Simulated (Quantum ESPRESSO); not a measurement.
# Li3SI (invented, antiperovskite type): band edges, effective masses and transport, part 3 of 6

How do electrons and holes move in Li3SI (invented, antiperovskite type)? Find the band edges, their curvature and the transport coefficients against doping.

Quantum ESPRESSO 7.5; DFT LDA, scalar-relativistic, plane waves, PseudoDojo norm-conserving pseudopotentials.

So far, gap on the ground-state mesh (eV): step 2 (a first look on a coarse mesh) 2.68; step 3 (relaxing cell and atoms, occupations fixed, SCF threshold …) 3.23. The relaxed cell has a = 4.610 Å (conventional setting).

## 4. Ground state

The self-consistent density of the unstrained cell, on which its band runs build.

The input, scf.in:

```
&CONTROL
  calculation = 'scf'
  prefix      = 'x'
  outdir      = './tmp'
  pseudo_dir  = './pseudo'
  tprnfor     = .true.
  tstress     = .true.
/
&SYSTEM
  ibrav       = 0
  nat         = 5
  ntyp        = 3
  ecutwfc     = 74.0
  occupations = 'fixed'
  nbnd        = 13
/
&ELECTRONS
  conv_thr         = 1.0d-12
  mixing_beta      = 0.7
  electron_maxstep = 100
/
ATOMIC_SPECIES
 I     126.9045  I.upf
 S      32.0600  S.upf
 Li      6.9400  Li.upf
CELL_PARAMETERS angstrom
     4.610377000    0.000000000    0.000000000
     0.000000000    4.610377000    0.000000000
     0.000000000    0.000000000    4.610377000
ATOMIC_POSITIONS crystal
 I      0.000000000   0.000000000   0.000000000
 S      0.500000000   0.500000000   0.500000000
 Li     0.500000000   0.500000000   0.000000000
 Li     0.500000000   0.000000000   0.500000000
 Li     0.000000000   0.500000000   0.500000000
K_POINTS automatic
 4 4 4 0 0 0
```

Run with:

```bash
$ OMP_NUM_THREADS=1 mpirun -n 4 pw.x -nk 4 -in scf.in > scf.out
```

What it wrote:

```text
[banner, memory and clock lines left out]
Program PWSCF v.7.5

     Message from routine setup:
     using ibrav=0 with symmetry is DISCOURAGED, use correct ibrav instead

     G-vector sticks info

     bravais-lattice index     =            0
     lattice parameter (alat)  =       8.7123  a.u.
     unit-cell volume          =     661.3113 (a.u.)^3
     number of atoms/cell      =            5
     number of atomic types    =            3
     number of electrons       =        22.00
     number of Kohn-Sham states=           13
     kinetic-energy cutoff     =      74.0000  Ry
     charge density cutoff     =     296.0000  Ry
     scf convergence threshold =      1.0E-12
     mixing beta               =       0.7000
     number of iterations used =            8  plain     mixing
     Exchange-correlation= SLA  PW   NOGX NOGC
                           (   1   4   0   0   0   0   0)

     celldm(1)=   8.712350  celldm(2)=   0.000000  celldm(3)=   0.000000
     celldm(4)=   0.000000  celldm(5)=   0.000000  celldm(6)=   0.000000

     crystal axes: (cart. coord. in units of alat)
               a(1) = (   1.000000   0.000000   0.000000 )
               a(2) = (   0.000000   1.000000   0.000000 )
               a(3) = (   0.000000   0.000000   1.000000 )

     reciprocal axes: (cart. coord. in units 2 pi/alat)
               b(1) = (  1.000000  0.000000  0.000000 )
               b(2) = (  0.000000  1.000000  0.000000 )
               b(3) = (  0.000000  0.000000  1.000000 )

     PseudoPot. # 1 for I  read from file:
     ./pseudo/I.upf
     Pseudo is Norm-conserving + core correction, Zval =  7.0
     Using radial grid of 1182 points,  6 beta functions with:
                l(1) =   0
                l(2) =   0
                l(3) =   1
                l(4) =   1
                l(5) =   2
                l(6) =   2

     PseudoPot. # 2 for S  read from file:
     ./pseudo/S.upf
     Pseudo is Norm-conserving + core correction, Zval =  6.0
     Using radial grid of 1132 points,  6 beta functions with:
                l(1) =   0
                l(2) =   0
                l(3) =   1
                l(4) =   1
                l(5) =   2
                l(6) =   2

     PseudoPot. # 3 for Li read from file:
     ./pseudo/Li.upf
     Pseudo is Norm-conserving, Zval =  3.0
     Using radial grid of 1944 points,  4 beta functions with:
                l(1) =   0
                l(2) =   0
                l(3) =   1
                l(4) =   1

     atomic species   valence    mass     pseudopotential
     I                 7.00   126.90450     I ( 1.00)
     S                 6.00    32.06000     S ( 1.00)
     Li                3.00     6.94000     Li( 1.00)

     48 Sym. Ops., with inversion, found

   Cartesian axes

     site n.     atom                  positions (alat units)
         1        I      tau(   1) = (   0.0000000   0.0000000   0.0000000  )
         2        S      tau(   2) = (   0.5000000   0.5000000   0.5000000  )
         3        Li     tau(   3) = (   0.5000000   0.5000000   0.0000000  )
         4        Li     tau(   4) = (   0.5000000   0.0000000   0.5000000  )
         5        Li     tau(   5) = (   0.0000000   0.5000000   0.5000000  )

     number of k points=    10
                       cart. coord. in units 2pi/alat
        k(    1) = (   0.0000000   0.0000000   0.0000000), wk =   0.0312500
        k(    2) = (   0.0000000   0.0000000   0.2500000), wk =   0.1875000
        k(    3) = (   0.0000000   0.0000000  -0.5000000), wk =   0.0937500
        k(    4) = (   0.0000000   0.2500000   0.2500000), wk =   0.3750000
        k(    5) = (   0.0000000   0.2500000  -0.5000000), wk =   0.3750000
        k(    6) = (   0.0000000  -0.5000000  -0.5000000), wk =   0.0937500
        k(    7) = (   0.2500000   0.2500000   0.2500000), wk =   0.2500000
        k(    8) = (   0.2500000   0.2500000  -0.5000000), wk =   0.3750000
        k(    9) = (   0.2500000  -0.5000000  -0.5000000), wk =   0.1875000
        k(   10) = (  -0.5000000  -0.5000000  -0.5000000), wk =   0.0312500

     Dense  grid:    57051 G-vectors     FFT dimensions: (  48,  48,  48)

     Initial potential from superposition of free atoms

     starting charge      21.9859, renormalised to      22.0000
     Starting wfcs are   14 randomized atomic wfcs

     per-process dynamical memory:    38.2 Mb

     Self-consistent Calculation

     iteration #  1     ecut=    74.00 Ry     beta= 0.70
     Davidson diagonalization with overlap
     ethr =  1.00E-02,  avg # of iterations =  4.1

     total energy              =     -91.20144518 Ry
     estimated scf accuracy    <       0.25776705 Ry

     iteration #  2     ecut=    74.00 Ry     beta= 0.70
     Davidson diagonalization with overlap
     ethr =  1.17E-03,  avg # of iterations =  2.8

     total energy              =     -91.28090830 Ry
     estimated scf accuracy    <       0.14403285 Ry

     iteration #  3     ecut=    74.00 Ry     beta= 0.70
     Davidson diagonalization with overlap
     ethr =  6.55E-04,  avg # of iterations =  2.4

     total energy              =     -91.30988678 Ry
     estimated scf accuracy    <       0.00111008 Ry

     iteration #  4     ecut=    74.00 Ry     beta= 0.70
     Davidson diagonalization with overlap
     ethr =  5.05E-06,  avg # of iterations =  8.7

     total energy              =     -91.31017641 Ry
     estimated scf accuracy    <       0.00015636 Ry

     iteration #  5     ecut=    74.00 Ry     beta= 0.70
     Davidson diagonalization with overlap
     ethr =  7.11E-07,  avg # of iterations =  3.0

     total energy              =     -91.31018819 Ry
     estimated scf accuracy    <       0.00001128 Ry

     iteration #  6     ecut=    74.00 Ry     beta= 0.70
     Davidson diagonalization with overlap
     ethr =  5.13E-08,  avg # of iterations =  3.0

     total energy              =     -91.31019353 Ry
     estimated scf accuracy    <       0.00000453 Ry

     iteration #  7     ecut=    74.00 Ry     beta= 0.70
     Davidson diagonalization with overlap
     ethr =  2.06E-08,  avg # of iterations =  2.0

     total energy              =     -91.31019426 Ry
     estimated scf accuracy    <       0.00000006 Ry

     iteration #  8     ecut=    74.00 Ry     beta= 0.70
     Davidson diagonalization with overlap
     ethr =  2.60E-10,  avg # of iterations =  3.8

     total energy              =     -91.31019429 Ry
     estimated scf accuracy    <          3.3E-10 Ry

     iteration #  9     ecut=    74.00 Ry     beta= 0.70
     Davidson diagonalization with overlap
     ethr =  1.50E-12,  avg # of iterations =  4.4

     total energy              =     -91.31019429 Ry
     estimated scf accuracy    <          8.5E-10 Ry

     iteration # 10     ecut=    74.00 Ry     beta= 0.70
     Davidson diagonalization with overlap
     ethr =  1.50E-12,  avg # of iterations =  2.1

     total energy              =     -91.31019429 Ry
     estimated scf accuracy    <          6.9E-12 Ry

     iteration # 11     ecut=    74.00 Ry     beta= 0.70
     Davidson diagonalization with overlap
     ethr =  1.00E-13,  avg # of iterations =  2.2

     End of self-consistent calculation

          k = 0.0000 0.0000 0.0000 (  7123 PWs)   bands (ev):

   -40.9529 -40.9410 -40.9410  -9.2141  -7.6366   0.2499   0.2499   0.2499
     2.4031   2.4031   2.4031   6.4800   7.2212

          k = 0.0000 0.0000 0.2500 (  7104 PWs)   bands (ev):

   -40.9513 -40.9424 -40.9409  -9.1126  -7.7628   0.2721   0.5292   0.5292
     1.6823   2.0755   2.0755   7.2791   7.4030

          k = 0.0000 0.0000-0.5000 (  7160 PWs)   bands (ev):

   -40.9489 -40.9448 -40.9409  -8.9887  -7.9108   0.3334   1.1155   1.1500
     1.1500   1.3935   1.3935   7.3454   8.4723

          k = 0.0000 0.2500 0.2500 (  7119 PWs)   bands (ev):

   -40.9500 -40.9428 -40.9418  -9.0308  -7.8354  -0.1667   0.6776   0.7709
     1.2887   1.9183   2.4848   6.9062   8.4924

          k = 0.0000 0.2500-0.5000 (  7104 PWs)   bands (ev):

   -40.9477 -40.9448 -40.9420  -8.9366  -7.9201  -0.2389   0.0277   1.2443
     1.5169   2.0206   2.2339   6.7420   8.3695

          k = 0.0000-0.5000-0.5000 (  7120 PWs)   bands (ev):

   -40.9449 -40.9448 -40.9448  -8.8825  -7.9293  -0.5350  -0.5350   1.3461
     1.6531   2.6649   2.6649   5.8925   7.6131

          k = 0.2500 0.2500 0.2500 (  7127 PWs)   bands (ev):

   -40.9488 -40.9428 -40.9428  -8.9612  -7.8815   0.1181   0.1181   0.3728
     1.9276   1.9973   1.9973   7.6812   8.3198

          k = 0.2500 0.2500-0.5000 (  7100 PWs)   bands (ev):

   -40.9468 -40.9448 -40.9428  -8.8843  -7.9341  -0.2495   0.0720   0.7074
     1.2144   2.1128   2.3859   7.1796   7.7257

          k = 0.2500-0.5000-0.5000 (  7128 PWs)   bands (ev):

   -40.9448 -40.9447 -40.9447  -8.8301  -7.9481  -0.2683  -0.2683   0.7957
     1.3083   2.0360   2.0360   7.5860   8.3460

          k =-0.5000-0.5000-0.5000 (  7088 PWs)   bands (ev):

   -40.9447 -40.9447 -40.9447  -8.7758  -7.9667   0.1903   0.1903   0.1903
     1.2743   1.2743   1.2743   9.4436   9.4436

     highest occupied, lowest unoccupied level (ev):     2.6649    5.8925

!    total energy              =     -91.31019429 Ry
     estimated scf accuracy    <          9.6E-13 Ry

     The total energy is the sum of the following terms:
     one-electron contribution =     -25.39760364 Ry
     hartree contribution      =      15.55350962 Ry
     xc contribution           =     -24.03561231 Ry
     ewald contribution        =     -57.43048796 Ry

     convergence has been achieved in  11 iterations

     Forces acting on atoms (cartesian axes, Ry/au):

     atom    1 type  1   force =     0.00000000    0.00000000    0.00000000
     atom    2 type  2   force =     0.00000000    0.00000000    0.00000000
     atom    3 type  3   force =     0.00000000    0.00000000    0.00000000
     atom    4 type  3   force =     0.00000000    0.00000000    0.00000000
     atom    5 type  3   force =     0.00000000    0.00000000    0.00000000

     Total force =     0.000000     Total SCF correction =     0.000000

     Computing stress (Cartesian axis) and pressure

          total   stress  (Ry/bohr**3)                   (kbar)     P=       -0.10
  -0.00000066   0.00000000   0.00000000           -0.10        0.00        0.00
   0.00000000  -0.00000066   0.00000000            0.00       -0.10        0.00
   0.00000000   0.00000000  -0.00000066            0.00        0.00       -0.10

     XML data file, charge density, pseudopotentials, collected wavefunctions
```

Wall time 4.9 s (4 MPI ranks of Arm Neoverse V2, shared host); peak memory 0.1 GiB; 19 s of CPU time.

At this level the gap is 3.23 eV on the k-mesh of the self-consistent run, which can miss the band edges.

## 5. Band mesh and path

Transport needs the bands over the whole zone. They are solved at fixed density on 12×12×12 points, with empty bands.

nscf.in, as its differences from scf.in of step 4:

```diff
@@ -1,3 +1,4 @@
 &CONTROL
-  calculation = 'scf'
+  verbosity = 'high'
+  calculation = 'nscf'
   prefix      = 'x'
@@ -5,6 +6,5 @@
   pseudo_dir  = './pseudo'
-  tprnfor     = .true.
-  tstress     = .true.
 /
 &SYSTEM
+  nbnd = 22
   ibrav       = 0
@@ -14,5 +14,6 @@
   occupations = 'fixed'
-  nbnd        = 13
 /
 &ELECTRONS
+  diago_full_acc = .true.
+  diago_thr_init = 1.0d-9
   conv_thr         = 1.0d-12
@@ -36,2 +37,2 @@
 K_POINTS automatic
- 4 4 4 0 0 0
+ 12 12 12 0 0 0
```

Run with:

```bash
$ OMP_NUM_THREADS=1 mpirun -n 4 pw.x -nk 4 -in nscf.in > nscf.out
```

What it wrote:

```text
[banner, memory and clock lines left out]
Program PWSCF v.7.5

     Atomic positions and unit cell read from directory:
     ./tmp/x.save/

     Message from routine setup:
     using ibrav=0 with symmetry is DISCOURAGED, use correct ibrav instead

     G-vector sticks info

     bravais-lattice index     =            0
     lattice parameter (alat)  =       8.7123  a.u.
     unit-cell volume          =     661.3113 (a.u.)^3
     number of atoms/cell      =            5
     number of atomic types    =            3
     number of electrons       =        22.00
     number of Kohn-Sham states=           22
     kinetic-energy cutoff     =      74.0000  Ry
     charge density cutoff     =     296.0000  Ry
     Exchange-correlation= SLA  PW   NOGX NOGC
                           (   1   4   0   0   0   0   0)

     celldm(1)=   8.712350  celldm(2)=   0.000000  celldm(3)=   0.000000
     celldm(4)=   0.000000  celldm(5)=   0.000000  celldm(6)=   0.000000

     crystal axes: (cart. coord. in units of alat)
               a(1) = (   1.000000   0.000000   0.000000 )
               a(2) = (   0.000000   1.000000   0.000000 )
               a(3) = (   0.000000   0.000000   1.000000 )

     reciprocal axes: (cart. coord. in units 2 pi/alat)
               b(1) = (  1.000000  0.000000  0.000000 )
               b(2) = (  0.000000  1.000000  0.000000 )
               b(3) = (  0.000000  0.000000  1.000000 )

     PseudoPot. # 1 for I  read from file:
     ./pseudo/I.upf
     Pseudo is Norm-conserving + core correction, Zval =  7.0
     Using radial grid of 1182 points,  6 beta functions with:
                l(1) =   0
                l(2) =   0
                l(3) =   1
                l(4) =   1
                l(5) =   2
                l(6) =   2

     PseudoPot. # 2 for S  read from file:
     ./pseudo/S.upf
     Pseudo is Norm-conserving + core correction, Zval =  6.0
     Using radial grid of 1132 points,  6 beta functions with:
                l(1) =   0
                l(2) =   0
                l(3) =   1
                l(4) =   1
                l(5) =   2
                l(6) =   2

     PseudoPot. # 3 for Li read from file:
     ./pseudo/Li.upf
     Pseudo is Norm-conserving, Zval =  3.0
     Using radial grid of 1944 points,  4 beta functions with:
                l(1) =   0
                l(2) =   0
                l(3) =   1
                l(4) =   1

     atomic species   valence    mass     pseudopotential
     I                 7.00   126.90450     I ( 1.00)
     S                 6.00    32.06000     S ( 1.00)
     Li                3.00     6.94000     Li( 1.00)

     48 Sym. Ops., with inversion, found

   Cartesian axes

     site n.     atom                  positions (alat units)
         1        I      tau(   1) = (   0.0000000   0.0000000   0.0000000  )
         2        S      tau(   2) = (   0.5000000   0.5000000   0.5000000  )
         3        Li     tau(   3) = (   0.5000000   0.5000000   0.0000000  )
         4        Li     tau(   4) = (   0.5000000   0.0000000   0.5000000  )
         5        Li     tau(   5) = (   0.0000000   0.5000000   0.5000000  )

   Crystallographic axes

     site n.     atom                  positions (cryst. coord.)
         1        I      tau(   1) = (  0.0000000  0.0000000  0.0000000  )
         2        S      tau(   2) = (  0.5000000  0.5000000  0.5000000  )
         3        Li     tau(   3) = (  0.5000000  0.5000000  0.0000000  )
         4        Li     tau(   4) = (  0.5000000  0.0000000  0.5000000  )
         5        Li     tau(   5) = (  0.0000000  0.5000000  0.5000000  )

     number of k points=    84
                       cart. coord. in units 2pi/alat
        k(    1) = (   0.0000000   0.0000000   0.0000000), wk =   0.0011574
        k(    2) = (   0.0000000   0.0000000   0.0833333), wk =   0.0069444
        k(    3) = (   0.0000000   0.0000000   0.1666667), wk =   0.0069444
        k(    4) = (   0.0000000   0.0000000   0.2500000), wk =   0.0069444
        k(    5) = (   0.0000000   0.0000000   0.3333333), wk =   0.0069444
        k(    6) = (   0.0000000   0.0000000   0.4166667), wk =   0.0069444
        [...]

                       cryst. coord.
        k(    1) = (   0.0000000   0.0000000   0.0000000), wk =   0.0011574
        k(    2) = (   0.0000000   0.0000000   0.0833333), wk =   0.0069444
        k(    3) = (   0.0000000   0.0000000   0.1666667), wk =   0.0069444
        k(    4) = (   0.0000000   0.0000000   0.2500000), wk =   0.0069444
        k(    5) = (   0.0000000   0.0000000   0.3333333), wk =   0.0069444
        k(    6) = (   0.0000000   0.0000000   0.4166667), wk =   0.0069444
        [...]

     Dense  grid:    57051 G-vectors     FFT dimensions: (  48,  48,  48)

     Dynamical RAM for                 wfc:       2.39 MB

     Dynamical RAM for     wfc (w. buffer):       2.39 MB

     Dynamical RAM for           str. fact:       2.61 MB

     Dynamical RAM for           local pot:       0.00 MB

     Dynamical RAM for          nlocal pot:       6.51 MB

     Dynamical RAM for                qrad:       4.14 MB

     Dynamical RAM for          rho,v,vnew:       5.14 MB

     Dynamical RAM for           G-vectors:       3.70 MB

     Dynamical RAM for          h,s,v(r/c):       0.09 MB

     Dynamical RAM for          <psi|beta>:       0.02 MB

     Dynamical RAM for                 psi:       4.77 MB

     Dynamical RAM for                hpsi:       4.77 MB

     Dynamical RAM for      wfcinit/wfcrot:       4.78 MB

     The potential is recalculated from file :
     ./tmp/x.save/charge-density

     Starting wfcs are   14 randomized atomic wfcs +    8 random wfcs

     Band Structure Calculation
     Davidson diagonalization with overlap

     Computing kpt #:     1  of    21 on this pool

     Computing kpt #:     2  of    21 on this pool

     Computing kpt #:     3  of    21 on this pool

     Computing kpt #:     4  of    21 on this pool

     Computing kpt #:     5  of    21 on this pool

     Computing kpt #:     6  of    21 on this pool

     Computing kpt #:     7  of    21 on this pool

     Computing kpt #:     8  of    21 on this pool

     Computing kpt #:     9  of    21 on this pool

     Computing kpt #:    10  of    21 on this pool

     Computing kpt #:    11  of    21 on this pool

     Computing kpt #:    12  of    21 on this pool

     Computing kpt #:    13  of    21 on this pool

     Computing kpt #:    14  of    21 on this pool

     Computing kpt #:    15  of    21 on this pool

     Computing kpt #:    16  of    21 on this pool

     Computing kpt #:    17  of    21 on this pool

     Computing kpt #:    18  of    21 on this pool

     Computing kpt #:    19  of    21 on this pool

     Computing kpt #:    20  of    21 on this pool

     Computing kpt #:    21  of    21 on this pool

     ethr =  1.00E-09,  avg # of iterations = 36.2

     End of band structure calculation

          k = 0.0000 0.0000 0.0000 (  7123 PWs)   bands (ev):

   -40.9529 -40.9410 -40.9410  -9.2141  -7.6366   0.2499   0.2499   0.2499
     2.4031   2.4031   2.4031   6.4800   7.2212   7.2212  10.9671  10.9671
    10.9671  11.3600  11.3600  11.3600  12.6020  12.6020

          k = 0.0000 0.0000 0.0833 (  7084 PWs)   bands (ev):

   -40.9527 -40.9411 -40.9409  -9.2014  -7.6526   0.2517   0.2819   0.2819
     2.2883   2.3655   2.3655   6.6265   7.2286   7.3712  10.4384  10.4384
    11.0121  11.2426  12.0576  12.0576  12.3678  12.3678

          k = 0.0000 0.0000 0.1667 (  7076 PWs)   bands (ev):

   -40.9522 -40.9416 -40.9409  -9.1655  -7.6976   0.2582   0.3764   0.3764
     2.0094   2.2542   2.2542   6.9728   7.2492   7.8342   9.9352   9.9352
    10.9706  11.1466  11.8342  11.8342  12.3899  13.0669

          k = 0.0000 0.0000 0.2500 (  7104 PWs)   bands (ev):

   -40.9513 -40.9424 -40.9409  -9.1126  -7.7628   0.2721   0.5292   0.5292
     1.6823   2.0755   2.0755   7.2791   7.4030   8.5606   9.6196   9.6196
    10.6687  11.2280  11.2280  11.3698  12.1309  13.9281

     [... levels at further points cut ...]
          k =-0.5000-0.5000-0.5000 (  7088 PWs)   bands (ev):

   -40.9447 -40.9447 -40.9447  -8.7758  -7.9667   0.1903   0.1903   0.1903
     1.2743   1.2743   1.2743   9.4436   9.4436   9.4436   9.9309   9.9309
     9.9309  11.6668  11.6668  11.9888  14.7715  15.0308

     highest occupied, lowest unoccupied level (ev):     2.6649    5.8925

     XML data file, pseudopotentials, collected wavefunctions
```

It took 27 s on 4 MPI ranks; peak memory 0.08 GiB; 1.8 min of CPU time.

Numbers from this step:

```yaml
gap_on_the_band_mesh: 3.228 eV
```

[end of part 3 of 6]

[Launcher and loader lines and one remark on files are left out of these logs.]

[Logs are printed without paths, hosts, clocks, repeated set-up lines and the standing remarks that a program may print on its own settings, such as how far it seeks lower states.]

[Hosts, paths, dates, database ids (printed as entryN), source tags and the programs' standing remarks are cut or masked in the printed files.]
